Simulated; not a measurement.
**Resistivity from frozen vibrations: Ca(111) with 4 thermally displaced layers, 2x2**

Wanted: the phonon-limited resistivity of Ca at 300 K by the Landauer route. The measured value for the pure metal at this temperature is 3.45 µΩ cm (CRC Handbook of Chemistry and Physics, 84th ed., 2003, Electrical Resistivity of Pure Metals).

Method: plane-wave DFT, PBE, PAW files; ballistic transport by layer matching (Landauer), zero bias; PAW set soft_1.

**1. Starting point**

The cell holds 40 atoms: 40 Ca. Cell: a = 7.903 Å, b = 7.903 Å, c = 32.345 Å, α = 93.5°, β = 86.5°, γ = 120.0°. It derives from Ca. Regions: lead, 24 atoms (24 Ca); scattering region, 16 atoms (16 Ca). The structure is stacked along c, and the current runs across the ab planes.

**2. With 4 displaced layers**

Each atom of 4 layers is moved at random, by amounts drawn from a normal law 0.1447 Å wide in each direction from the Debye model (230 K) at 300 K. The layers about the cell's end stay perfect and serve as the lead. Disorder leaves little or no symmetry, which makes such runs dear. Energies from -0.05 to 0.05 eV in steps of 0.05 eV are too few for the program's thermal sum, so it prints no conductance; for a metal the transmission near the Fermi level serves, at a fraction of the cost.

Contents of input.yaml:

```yaml
crystal:
  lattice:
    - [7.903191072, 0.0, 0.0]
    - [-3.951595536, 6.8443642393, 0.0]
    - [1.975797768, -1.1407273732, 32.2646424434]
  atoms:
    - { symbol: Ca, position: [0.9916666667, 0.0083333333, 0.05] }
    - { symbol: Ca, position: [0.9916666667, 0.5083333333, 0.05] }
    - { symbol: Ca, position: [0.4916666667, 0.0083333333, 0.05] }
    - { symbol: Ca, position: [0.4916666667, 0.5083333333, 0.05] }
    - { symbol: Ca, position: [0.1416666667, 0.3583333333, 0.15] }
    - { symbol: Ca, position: [0.1416666667, 0.8583333333, 0.15] }
    - { symbol: Ca, position: [0.6416666667, 0.3583333333, 0.15] }
    - { symbol: Ca, position: [0.6416666667, 0.8583333333, 0.15] }
    - { symbol: Ca, position: [0.2916666667, 0.2083333333, 0.25] }
    - { symbol: Ca, position: [0.2916666667, 0.7083333333, 0.25] }
    - { symbol: Ca, position: [0.7916666667, 0.2083333333, 0.25] }
    - { symbol: Ca, position: [0.7916666667, 0.7083333333, 0.25] }
    - { symbol: Ca, position: [0.9420934095, 0.0560197845, 0.3528713507] }
    - { symbol: Ca, position: [0.9376557158, 0.5472818766, 0.3516212203] }
    - { symbol: Ca, position: [0.476069371, 0.0778245296, 0.3468447858] }
    - { symbol: Ca, position: [0.4118870014, 0.5451909735, 0.350185286] }
    - { symbol: Ca, position: [0.0477283793, 0.4027780418, 0.4444139276] }
    - { symbol: Ca, position: [0.0727480626, 0.8965937706, 0.4485818605] }
    - { symbol: Ca, position: [0.6103142043, 0.4302713658, 0.4494237117] }
    - { symbol: Ca, position: [0.6093860036, 0.8945367537, 0.451576004] }
    - { symbol: Ca, position: [0.2597527889, 0.2597647509, 0.5466665028] }
    - { symbol: Ca, position: [0.2197938037, 0.7488235937, 0.5509872502] }
    - { symbol: Ca, position: [0.7210951663, 0.2537933136, 0.5492861108] }
    - { symbol: Ca, position: [0.7535691712, 0.763135823, 0.5515933223] }
    - { symbol: Ca, position: [0.8777434892, 0.1061797084, 0.6535149733] }
    - { symbol: Ca, position: [0.9045655004, 0.5828535922, 0.6567877145] }
    - { symbol: Ca, position: [0.4243605553, 0.1250443853, 0.6511856933] }
    - { symbol: Ca, position: [0.3998638654, 0.6406141953, 0.6587888663] }
    - { symbol: Ca, position: [0.0416666667, 0.4583333333, 0.75] }
    - { symbol: Ca, position: [0.0416666667, 0.9583333333, 0.75] }
    - { symbol: Ca, position: [0.5416666667, 0.4583333333, 0.75] }
    - { symbol: Ca, position: [0.5416666667, 0.9583333333, 0.75] }
    - { symbol: Ca, position: [0.1916666667, 0.3083333333, 0.85] }
    - { symbol: Ca, position: [0.1916666667, 0.8083333333, 0.85] }
    - { symbol: Ca, position: [0.6916666667, 0.3083333333, 0.85] }
    - { symbol: Ca, position: [0.6916666667, 0.8083333333, 0.85] }
    - { symbol: Ca, position: [0.8416666667, 0.1583333333, 0.95] }
    - { symbol: Ca, position: [0.8416666667, 0.6583333333, 0.95] }
    - { symbol: Ca, position: [0.3416666667, 0.1583333333, 0.95] }
    - { symbol: Ca, position: [0.3416666667, 0.6583333333, 0.95] }
kpoints:
  mp_grid: { grid: [3, 3, 1] }
hamiltonian:
  xc: pbe
  pseudopotentials: { kind: paw, paw: { folder: soft_1 } }
scf:
  occupations: { method: fermi_dirac, width: 0.1 }
output:
  transmission: { leads: [[0, 4]], kmesh: [6, 6], e_range: [-0.05, 0.05], de: 0.05 }
  write_potential: true
  write_density: true
  volumetric_format: npy
  elf: true
```

Launch:

```bash
$ dft run input.yaml --threads 4 --pin off --max-ram 15360MiB --backend cpu --events-out ev --progress --plain --runs-dir out
```

Numbers of over 12 decimals in the logs are rounded to 6 here.

The log of the run:

```text
Engine: dft, aarch64-unknown-linux-gnu
Pseudopotentials: kind: paw
Pseudopotential: Ca, paw, valence charge 10, recommended cutoff 420 eV (normal), soft_1/Ca.paw
Functional definition: PBE
  parameter kappa = 0.804
  parameter beta = 0.066725
  exchange = pbe_x(kappa = kappa, mu = beta*pi^2/3)
  correlation = pbe_c(beta = beta)
Crystal: 40 atoms, lattice volume = 1745.269 Å³
Basis set: ecut = 420 eV, 34081 PW (Γ)
Bands: 240, of which v1, the nominal top of the filled ones, is band 200 counted from 1 (199 counted from 0)
Symmetry: 1 space group operations
Space group: P1 (ITA 1), of the structure as read, at distance tolerance 1.2e-4 Å
k-points: 5 of 9 (time reversal used)
Non-local potential: Ca, projectors of the file, l = 0: 3, l = 1: 2, l = 2: 2
PAW form: soft (Blöchl's): semilocal exchange-correlation on the pseudo side does not see the compensation charge
PAW one-centre angular grid: Ca, 110 points (default); XC on 64 Gauss nodes
Initial density: superposition of atomic densities (chi_scale 0.1, normalization cell)
Initial wavefunctions: pseudopotential atomic-orbital guess
Functional: x = pbe(κ = 0.804, μ = 0.219515), c = pbe(β = 0.066725)
SCF iter   1: F=—  HF=-72674.326824 eV  |F-HF|=—  |Δ(HF+E_count)|=         —  Δρ=8.03e-3  dr2=4.52e0  ethr=3.10e-3  ⟨swp⟩=13.4  Hψ=6267  notcnv=0
preconditioner: auto → Kerker (q_TF=auto, 2.134 Å⁻¹)  [metal: Δε(μ)=0.013 eV  Ē_g=1.920 eV  σ=0.100 eV  W_gap=0.03  n_scr=292 (ndim 8)  ℏωp=8.0 eV  f_vac=0.000  D(μ)=59.26/eV (n_scr^D=444)]
SCF iter   2: F=—  HF=-72674.172605 eV  |F-HF|=—  |Δ(HF+E_count)|=   1.54e-1  Δρ=4.98e-3  dr2=1.46e0  ethr=1.13e-3  ⟨swp⟩=2.2  Hψ=1397  notcnv=0
SCF iter   3: F=—  HF=-72674.160559 eV  |F-HF|=—  |Δ(HF+E_count)|=   1.20e-2  Δρ=1.37e-3  dr2=8.02e-2  ethr=3.64e-4  ⟨swp⟩=2.2  Hψ=1498  notcnv=0
SCF iter   4: F=—  HF=-72674.164162 eV  |F-HF|=—  |Δ(HF+E_count)|=   3.60e-3  Δρ=4.98e-4  dr2=9.56e-3  ethr=2.00e-5  ⟨swp⟩=2.0  Hψ=1474  notcnv=0
SCF iter   5: F=—  HF=-72674.163721 eV  |F-HF|=—  |Δ(HF+E_count)|=   4.41e-4  Δρ=1.38e-4  dr2=1.75e-3  ethr=2.39e-6  ⟨swp⟩=2.4  Hψ=1515  notcnv=0
SCF iter   6: F=—  HF=-72674.163633 eV  |F-HF|=—  |Δ(HF+E_count)|=   8.84e-5  Δρ=3.18e-5  dr2=8.69e-5  ethr=4.37e-7  ⟨swp⟩=2.0  Hψ=1411  notcnv=0
SCF iter   7: F=—  HF=-72674.165286 eV  |F-HF|=—  |Δ(HF+E_count)|=   1.65e-3  Δρ=8.77e-6  dr2=1.42e-5  ethr=2.17e-8  ⟨swp⟩=3.0  Hψ=1595  notcnv=0
SCF iter   8: F=—  HF=-72674.165286 eV  |F-HF|=—  |Δ(HF+E_count)|=   3.71e-9  Δρ=3.11e-6  dr2=5.23e-7  ethr=3.56e-9  ⟨swp⟩=2.2  Hψ=1268  notcnv=0
SCF iter   9: F=—  HF=-72674.165286 eV  |F-HF|=—  |Δ(HF+E_count)|=   5.90e-8  Δρ=1.03e-6  dr2=1.94e-7  ethr=2.50e-11  ⟨swp⟩=10.0  Hψ=3704  notcnv=0
SCF iter  10: F=-72674.165286 eV  HF=-72674.165286 eV  |F-HF|=2.33e-9  |Δ(HF+E_count)|=   3.14e-9  Δρ=3.90e-7  dr2=6.06e-9  ethr=2.50e-11  ⟨swp⟩=2.2  Hψ=2260  notcnv=0
SCF 1 converged in 10 iterations: F = -72674.165286 eV  dr2 = 6.06e-9
  greatest PAW one-centre occupation: 0.996 electrons in one spin orbital (limit 2), on the Ca atom at site 16 (counted from 0), in its partial waves of l = 0
transmission: 93 of 900 steps passed
transmission: 183 of 900 steps passed
[...]
transmission: 900 of 900 steps passed
SCF converged after 10 iterations
Free energy (F): -72674.165286 eV
Harris-Foulkes:  -72674.165286 eV  (|F-HF|=2.33e-9)
Internal energy: -72672.300545 eV  (E = F + TS)
E sigma→0 (E₀):  -72673.232915 eV
Entropy (-TS):   -1.864741 eV (-46.619 meV/atom)
Fermi energy:    4.741612 eV
--- Per-component energies (eV) ---
  E_band       = -7114.799350
  E_kinetic    = 10055.132241
  E_local      = -34617.923764  (includes V_loc(G=0)·N_el)
  E_nonlocal   = 3609.438566
  E_hartree    = 11498.741669
  E_xc         = -5056.214641
  E_vxc        = -6271.180934  (∫ρ·V_xc dr)
  E_paw        = -34610.201393  (= ΣΔE_a)
  E_vpaw       = -2887.745085  (= ΣTr[D̂ρ^β])
  E_aug_tail   = -0.000209  (compensation charges beyond the density's cutoff)
  E_ewald      = -23551.273013
  E_smearing   = -1.864741  (= −TS)
  E_closure    = 0.000000  (closes the sum)
  Σ components = -72674.165286   (vs F -72674.165286, Δ=0.00e0)
--- Band table (eV; the first three rows and the last of 5) ---
  k-point 0: bands = [... 196 lower, 4.2787, 4.2833, 4.2873, 4.3063, 4.5372, 4.5524, 4.5743, 4.5788, ... 36 higher]
  k-point 1: bands = [... 196 lower, 4.6935, 4.7380, 4.7544, 4.7577, 4.7716, 4.7827, 4.7942, 4.8026, ... 36 higher]
  k-point 2: bands = [... 196 lower, 4.6975, 4.7382, 4.7527, 4.7618, 4.7728, 4.7841, 4.8024, 4.8169, ... 36 higher]
  k-point 4: bands = [... 196 lower, 4.7144, 4.7460, 4.7494, 4.7630, 4.7733, 4.7909, 4.7947, 4.8991, ... 36 higher]
--- Transmission ---
  basis      : 475 plane waves across, 45 finite elements along
  points     : 20, standing for a mesh of 6 x 6
  energies   : 3 from -0.050000 to 0.050000 eV about the Fermi level, 0.050000 eV apart; the leads are filled to 0.000000 eV, and channels, transmission and decay are at 0.000000 eV
  crystal 0  : Ca4, at the sites [0, 4], period 3.2265 Å, over 19.36 Å; its Hamiltonian steps by up to 1.3 meV
    offset         : up to 0.0000 Å between an atom of the period and one for which it stands
    channels       : 4.111111e0 a spin
    conductance    : none, the energies end too early or step too widely for 300 K: set another output.transmission.e_range or a lower de, or, where they end at an eighth of basis.ecutwfc, a higher one
    slowest decay  : 0.0057 /Å at (0.3333, 0.3333)
  junction   : crystal 0 to crystal 0, 3.23 to 32.26 Å
    transmission   : 3.416264e0 a spin
    conductance    : none, the energies end too early or step too widely for 300 K: set another output.transmission.e_range or a lower de, or, where they end at an eighth of basis.ecutwfc, a higher one
```

It took 20 min on 4 threads of Arm Neoverse V1, shared host; peak memory 6.9 GiB.

Reading the cycles: dr2 is the Hartree energy of the density residual (eV), the measure of convergence; HF is the Harris–Foulkes estimate of the energy, which meets the free energy F at convergence.

Numbers from this step:

```
free energy                                    : -72674.1653 eV
energy at zero smearing                        : -72673.2329 eV
Fermi energy                                   : 4.742 eV
cell area                                      : 54.09 Å²
transmission per spin nearest the Fermi level  : 3.416
open channels per spin nearest the Fermi level : 4.111
step of the lead's potential                   : 1.3 meV
```

Per spin. Transmission, zone mean against energy, zero at the Fermi level:

| energy (eV) | transmission, zone mean |
| --- | --- |
| -0.0500 | 3.94 |
| 0.0000 | 3.42 |
| 0.0500 | 3.19 |

Per spin. Table of open channels, zone mean, lead by energy, zero at the Fermi level:

| energy (eV) | open channels, zone mean, lead |
| --- | --- |
| -0.0500 | 4.44 |
| 0.0000 | 4.11 |
| 0.0500 | 3.94 |

Transmission over k1 and k2. At 0.0000 eV from the Fermi level.

Ten even steps from '_' (0.00) to '@' (3.90):
```
@@%%@@%%@@__
@@@@%%%%@@@@
@@%%%%@@%%%%
@@@@@@%%%%@@
@@__@@%%@@%%
@@@@@@@@@@@@
```
Columns: k1 (b1) from -0.5 to 0.333; rows upwards: k2 (b2) from -0.5 to 0.333.

Open channels over k1 and k2. At 0.0000 eV from the Fermi level.

Ten even steps from '0' (0.00) to '9' (5.00):
```
988890
988889
888888
998888
909888
899899
```
Columns: k1 (b1) from -0.5 to 0.333; rows upwards: k2 (b2) from -0.5 to 0.333.

Valence density in the ca plane at fractional y = 0.430, with atoms of Ca within 0.2 Å of it. It is the smooth field of the valence electrons, not physical close to the nuclei.

Ten steps, logarithmic in the rise over the least value, from '0' (0.0 e/Å³) to '9' (6.0 e/Å³), each cell a mean:
```
00000001332100125664100000000000000000000147
00000013554210011221000000000000001111100124
00000013565310000100000000110000001232100001
00000002444210000000000001111000001332100000
00000001222100011111000001111000001222100000
00000000000000013553100000110000000111000000
00000000000000136886310000000000000000000012
00000000000000148998510000000000000000000135
00000000000000147998510000000000000000000258
00000000000000025786310000000000000000000369
00000000110000002443100000000000000000000258
00000002332100000010000000100000000000000136
00000013554200000000000001110000000000000012
00000013565200000000000001211000000000000000
00000012444200000000000001110000000000000000
00000001222100000000000000000000000000000000
00000000010000012321000000000000000000000001
00000000000000135663100000000000000000000023
00000000000000258986200000000000000000000147
00000000000000269997300000000000000000000268
00000000111000158986300000000000000000001269
```
Columns run along c (16.0 Å, from fractional 0.25 to 0.75 of the cell), rows up along a (7.9 Å). Atoms in or near the plane, at fractional coordinates: Ca at (0.44, 0.05), Ca at (0.45, 0.61).

ELF in the ca plane at fractional y = 0.430, with atoms of Ca within 0.2 Å of it. It is the smooth field of the valence electrons, not physical close to the nuclei.

Ten even steps from '0' (0.06) to '9' (0.85), each cell a mean:
```
01245200221012015773014542223566531001342059
00134102675103310110135520001356410000133104
00134102686103542112466410000135200110025310
11345300453004653112566300000034200121025642
33466510010014410000246410000035300010026764
45677642000134102552014520000146520000146531
45677765433442028998203542112456652111354100
45677776655552059999502565445677765434552026
45677776545552049999601566666777766555641169
33567653112343017998302565556777666555640189
12356410000034101452003542123566665445641179
00244200231013410000035410000256553234552027
00133102675103543212355200000035431101354101
11244103786102555444564200000024320000256520
22455201453003543234555200000024310000146654
34566410010014310001355310000135420000256643
45677642000243101210035431112355542112355310
45677775444552027873014554334566654434553002
45677776556651069998102555556666666666651048
44567653223451179999302555556667766666751189
22456520000131059998203554445667664445641189
```
Columns run along c (16.0 Å, from fractional 0.25 to 0.75 of the cell), rows up along a (7.9 Å). Atoms in or near the plane, at fractional coordinates: Ca at (0.44, 0.05), Ca at (0.45, 0.61).

Electrostatic potential energy in the ca plane at fractional y = 0.430, with atoms of Ca within 0.2 Å of it. With pseudopotentials it is smooth inside the atoms' cores, unlike the true potential.

Values in eV, 11 rows by 16 columns, each cell a mean:
```
  5   6   1  -7   3   1  -9   2   6   5   6   7   4   3   5  -7
  5   6   0 -11   2   6   4   6   6   2   3   6   1  -1   5   5
  6   7   5   0   4   4  -1   4   6   2   3   6   3   0   6   6
  7   8   7   6   6  -4 -25  -7   6   5   6   8   6   5   6   1
  6   8   7   6   6  -5 -27 -11   6   7   7   8   7   7   5 -15
  5   7   4   2   5   3  -8   0   6   5   6   8   7   7   5 -15
  5   6  -1 -11   3   7   5   6   6   1   4   7   6   5   6   1
  5   6   0 -10   3   7   6   7   6   1   3   7   5   4   7   6
  6   8   5   2   5   3   0   5   7   4   5   7   6   5   7   5
  7   8   7   6   6  -7 -24  -2   7   7   7   8   7   7   6  -7
  6   7   6   4   5  -9 -28  -5   7   7   7   8   7   6   5 -18
```
Columns run along c (16.0 Å, from fractional 0.25 to 0.75 of the cell; values clipped at the 3rd and 97th percentile), rows up along a (7.9 Å). Atoms in or near the plane, at fractional coordinates: Ca at (0.44, 0.05), Ca at (0.45, 0.61).

Over the solved energies the transmission per spin lies between 3.19 and 3.94, out of 4.17 channels of the lead on average (up to 4.44).

[end of part 1 of 2]

[Logs are printed without paths, hosts, clocks, repeated set-up lines and the standing remarks that a program may print on its own settings, such as how far it seeks lower states.]

[Hosts, paths, dates, database ids (printed as entryN), source tags and the programs' standing remarks are cut or masked in the printed files.]
